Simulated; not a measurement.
## AsP (puckered monolayer): band edges against the vacuum level

How far do hybrids and GW move each band edge of AsP (puckered monolayer) on an absolute scale?

Main program and level: unnamed code; density functionals and G0W0, plane waves, PAW, Coulomb interaction cut off across the vacuum.

Report form: the programs' logs are mostly left out.

## Step 1: The starting structure

The cell holds 4 atoms: 2 P and 2 As. Its edges and angles: a = 4.368 Å, b = 3.507 Å, c = 28.000 Å, α = 90.0°, β = 90.0°, γ = 90.0°. Vacuum lies along c.

The structure was relaxed with PBEsol. The runs that relaxed it are not among those shown. The Coulomb interaction is cut off across the vacuum.

## Step 2: PBEsol, 4×6×1 mesh

The cheap functional maps the bands first; the places of the edges decide which points the dearer methods must see.

This step: DFT, PBEsol, plane waves, PAW; PAW set soft_1.

File input.yaml:

```yaml
crystal:
  lattice:
    - [4.3684249849, 0.0, 0.0]
    - [0.0, 3.5070573248, 0.0]
    - [0.0, 0.0, 28.0]
  atoms:
    - { symbol: P, position: [0.0561186001, 0.0, 0.5382768935] }
    - { symbol: As, position: [0.4195760041, 0.5, 0.5427027093] }
    - { symbol: As, position: [0.5804239959, 0.5, 0.4572972907] }
    - { symbol: P, position: [0.9438813999, 0.0, 0.4617231065] }
  periodic: [true, true, false]
kpoints:
  mp_grid: { grid: [4, 6, 1] }
  band_path:
    path: [[0, 0, 0], [0.5, 0, 0], [0.5, 0.5, 0], [0, 0.5, 0], [0, 0, 0]]
    npoints: 10
hamiltonian:
  xc: pbesol
  pseudopotentials: { kind: paw, paw: { folder: soft_1 }, xc_functional: pbe }
scf:
  occupations: { method: fermi_dirac, width: 0.02 }
  n_extra_bands: 5
output:
  eigenvalues: true
  write_density: true
  write_potential: true
  elf: true
  volumetric_format: npy
```

Run with:

```
$ dft run input.yaml --threads 4 --pin off --max-ram 17510MiB --backend cpu --events-out ev --progress --plain --runs-dir out
```

The job ended after 5.7 s (4 threads of Arm Neoverse V1, shared host; peak memory 0.74 GiB).

Numbers from this step:

| Property | Result |
| --- | --- |
| filled bands | 20 |
| gap | 0.3987 eV |
| valence top at | k = (0.350, 0.000, 0.000) |
| conduction bottom at | Γ |
| least direct gap | 0.6676 eV |
| cell height | 28 Å |
| thickness between outer atoms | 2.391 Å |
| ionisation potential (top face) | 4.411 eV |
| electron affinity (top face) | 4.013 eV |

The gap is indirect, with the least direct gap 0.27 eV higher.

The planar mean of the electrostatic potential energy by height above the sheet's middle:

```csv
height above the sheet's middle (Å),planar mean of the electrostatic potential energy (eV)
-5,-6.5e-4
-4,-0.0123
-3,-0.241
-2,-4.93
-1,-13.0
0,-4.18
1,-13.0
2,-4.93
3,-0.241
4,-0.0123
5,-6.5e-4
```

## Step 3: r2SCAN, 6×8×1 mesh

The meta-GGA depends on the orbitals through the kinetic-energy density, which usually opens the gap somewhat.

This step: DFT, r2SCAN, plane waves, PAW; PAW set soft_1.

input.yaml, the sections that differ from step 2:

```yaml
kpoints:
  mp_grid: { grid: [6, 8, 1] }
  band_path:
    path:
      - [0.0, 0.0, 0.0]
      - [0.5, 0.0, 0.0]
      - [0.5, 0.5, 0.0]
      - [0.0, 0.5, 0.0]
      - [0.35, 0.0, 0.0]
    npoints: 1
hamiltonian:
  xc: r2scan
  pseudopotentials: { kind: paw, paw: { folder: soft_1 } }
scf:
  occupations: { method: fixed }
  n_extra_bands: 5
# crystal, output: as in step 2
```

The job ended after 13 s (4 threads; peak memory 1.5 GiB).

This step gave:

* gap: 0.6085 eV
* valence top at: k = (0.350, 0.000, 0.000)
* conduction bottom at: Γ
* least direct gap: 0.8792 eV
* cell height: 28 Å
* thickness between outer atoms: 2.391 Å
* ionisation potential (top face): 4.575 eV
* electron affinity (top face): 3.967 eV

The gap stands +0.21 eV against PBEsol.

## Step 4: HSE06, 4×4×1 mesh

The screened hybrid is the usual rung above semilocal functionals: a quarter of exact exchange, cut off beyond a few ångström.

This step: DFT, HSE06, plane waves, PAW; PAW set soft_1.

Changes to input.yaml since step 3:

```diff
@@ -12,3 +12,3 @@
 kpoints:
-  mp_grid: { grid: [6, 8, 1] }
+  mp_grid: { grid: [4, 4, 1] }
   band_path:
@@ -22,3 +22,3 @@
 hamiltonian:
-  xc: r2scan
+  xc: hse06
   pseudopotentials: { kind: paw, paw: { folder: soft_1 } }
@@ -27,2 +27,3 @@
   n_extra_bands: 5
+  convergence: { dr2_threshold: 1.0e-10 }
 output:
```

Elapsed: 98 s, on 4 threads; peak memory 6.5 GiB; 6.2 min of CPU time.

Numbers from this step:

- gap: 0.9841 eV
- valence top at: k = (0.350, 0.000, 0.000)
- conduction bottom at: Γ
- least direct gap: 1.329 eV
- ionisation potential (top face): 4.717 eV
- electron affinity (top face): 3.733 eV

The gap stands +0.59 eV against PBEsol.

## Step 5: PBE0, 4×4×1 mesh

PBE0 differs from HSE06 by long-range exchange, so the pair shows what that tail is worth.

This step: DFT, PBE0, plane waves, PAW; PAW set soft_1.

Changes to input.yaml since step 4:

```diff
@@ -22,3 +22,3 @@
 hamiltonian:
-  xc: hse06
+  xc: pbe0
   pseudopotentials: { kind: paw, paw: { folder: soft_1 } }
@@ -27,8 +27,3 @@
   n_extra_bands: 5
-  convergence: { dr2_threshold: 1.0e-10 }
 output:
   eigenvalues: true
-  write_density: true
-  write_potential: true
-  elf: true
-  volumetric_format: npy
```

Elapsed: 89 s, on 4 threads; peak memory 6.5 GiB; 5.6 min of CPU time.

This step gave:

* gap: 1.581 eV
* valence top at: k = (0.350, 0.000, 0.000)
* conduction bottom at: Γ
* least direct gap: 2.014 eV
* ionisation potential (top face): 4.971 eV
* electron affinity (top face): 3.390 eV

The gap stands +1.18 eV against PBEsol.

## Step 6: G0W0@PBEsol, 156 bands, 4×4×1 mesh

G0W0 replaces the xc potential by the self-energy, built once from these orbitals. Only a window of levels is corrected, while the sums run over the empty bands that the input names. This step takes PAW set soft_1 files.

This step: G0W0 on PBEsol, plane waves, PAW; PAW set soft_1.

File input.yaml:

```yaml
crystal:
  lattice:
    - [4.3684249849, 0.0, 0.0]
    - [0.0, 3.5070573248, 0.0]
    - [0.0, 0.0, 28.0]
  atoms:
    - { symbol: P, position: [0.0561186001, 0.0, 0.5382768935] }
    - { symbol: As, position: [0.4195760041, 0.5, 0.5427027093] }
    - { symbol: As, position: [0.5804239959, 0.5, 0.4572972907] }
    - { symbol: P, position: [0.9438813999, 0.0, 0.4617231065] }
  periodic: [true, true, false]
kpoints:
  mp_grid: { grid: [4, 4, 1] }
hamiltonian:
  xc: pbesol
  pseudopotentials: { kind: paw, paw: { folder: soft_1 }, xc_functional: pbe }
scf:
  occupations: { method: fixed }
gw:
  n_empty_bands: 136
  ecut_chi: 27.0
  qp_bands: [v2, c2]
  qp_kpoints: band_edges
  screening: { model: contour_deformation }
```

It took 29 s on 4 threads; peak memory 1.1 GiB.

Numbers from this step:

* bands summed: 156
* plane waves in the screening matrix: 139
* G0W0 gap on the mesh: 0.9956 eV
* k of the valence top: 0, 0, 0
* k of the conduction bottom: 0, 0, 0
* starting gap on the mesh: 0.6688 eV
* least direct G0W0 gap on the computed points: 0.9956 eV

The gap on the mesh goes from 0.67 eV to 1.00 eV, a correction of +0.33 eV. The program marks an edge row as in doubt. Between the two edge states, bare exchange in place of the xc potential would open the gap by 4.94 eV, and correlation takes back 4.62 eV. The start differs from the 0.40 eV found before because this mesh misses an edge.

## Step 7: G0W0@PBEsol, 406 bands, 4×4×1 mesh

Another rung: the empty bands reach about as high as the screening cutoff, so the two stay in balance.

Changes to input.yaml since step 6:

```diff
@@ -19,4 +19,4 @@
 gw:
-  n_empty_bands: 136
-  ecut_chi: 27.0
+  n_empty_bands: 386
+  ecut_chi: 54.0
   qp_bands: [v2, c2]
```

Run time: 2.1 min. Hardware: 4 threads; peak memory 2.6 GiB.

Numbers from this step:

* bands summed: 406
* plane waves in the screening matrix: 385
* G0W0 gap on the mesh: 1.170 eV
* k of the valence top: 0, 0, 0
* k of the conduction bottom: 0, 0, 0
* starting gap on the mesh: 0.6688 eV
* least direct G0W0 gap on the computed points: 1.170 eV

Against the run with 4×4×1 mesh, 136 empty bands, screening to 27 eV, PAW set soft_1 files, the gap moves by +0.17 eV.

## Step 8: G0W0@PBEsol, 851 bands, 4×4×1 mesh

Changes to input.yaml since step 7:

```diff
@@ -18,5 +18,6 @@
   occupations: { method: fixed }
+  convergence: { dr2_threshold: 1.0e-10 }
 gw:
-  n_empty_bands: 386
-  ecut_chi: 54.0
+  n_empty_bands: 831
+  ecut_chi: 90.0
   qp_bands: [v2, c2]
```

It took 9.6 min on 4 threads; peak memory 6.3 GiB; 36 min of CPU time.

This step gave:

* bands summed: 851
* plane waves in the screening matrix: 865
* G0W0 gap on the mesh: 1.280 eV
* k of the valence top: 0, 0, 0
* k of the conduction bottom: 0, 0, 0
* starting gap on the mesh: 0.6688 eV
* least direct G0W0 gap on the computed points: 1.280 eV

Against the run with 4×4×1 mesh, 386 empty bands, screening to 54 eV, PAW set soft_1 files, the gap moves by +0.11 eV.

## Step 9: Edges on one scale

Energies in eV below the vacuum level of the top face. Times are wall times on 4 threads of Arm Neoverse V1, shared host. The host was busy with other work, so they are no guide to cost.

```csv
level,mesh,ionisation potential,electron affinity,difference,time
PBEsol,4×6×1,4.41,4.01,0.40,5.7 s
r2SCAN,6×8×1,4.58,3.97,0.61,13 s
HSE06,4×4×1,4.72,3.73,0.98,98 s
PBE0,4×4×1,4.97,3.39,1.58,89 s
"G0W0@PBEsol, 156 bands",4×4×1,4.50,3.50,1.00,29 s
"G0W0@PBEsol, 406 bands",4×4×1,4.82,3.65,1.17,2.1 min
"G0W0@PBEsol, 851 bands",4×4×1,5.04,3.77,1.28,9.6 min
```

## Step 10: Summary of results

```
PBEsol                                           : IP 4.41 eV, EA 4.01 eV
r2SCAN                                           : IP 4.58 eV, EA 3.97 eV
HSE06                                            : IP 4.72 eV, EA 3.73 eV
PBE0                                             : IP 4.97 eV, EA 3.39 eV
G0W0@PBEsol, 851 bands (short of the band limit) : IP 5.04 eV, EA 3.77 eV
estimated G0W0 limit                             : IP 5.25 eV, EA 3.87 eV
known limits                                     : not at the basis limit; coarse mesh for a sheet; no spin-orbit coupling
```

In words: From 156 to 851 bands the ionisation potential grows by +0.55 eV while the gap changes by +0.28 eV. A line in one over the bands estimates limits of 5.25 eV and 3.87 eV; the pair below gives 5.02 eV for the first, so the estimate is still climbing and is likely low. The 4×4×1 mesh misses a band edge: over a band path and the mesh of a run apart the PBEsol gap is 0.40 eV, so the G0W0 gap over the zone may lie about 0.27 eV below its value on the mesh. Absolute G0W0 levels, the valence edge above all, usually converge more slowly with bands than the gap, and all values hold for this one mesh. The mesh in the plane is coarse for a sheet; gap and any exciton binding can still move on denser ones. The many-body steps are scalar-relativistic: spin-orbit coupling is not in them. The program marks a band-edge row as in doubt, so the gap is less sure than its digits.

[Paths, hosts, dates, memory and timing lines, banners, echoed tables and standing remarks are left out of the program output.]

[Logs are printed without paths, hosts, clocks, repeated set-up lines and the standing remarks that a program may print on its own settings, such as how far it seeks lower states.]

[Runs of the session that timed out or met a known fault of the program may be left out.]

[Cells called generated may have been cut or substituted from an entry of the Crystallography Open Database or the Materials Project.]

[Hosts, paths, dates, database ids (printed as entryN), source tags and the programs' standing remarks are cut or masked in the printed files.]
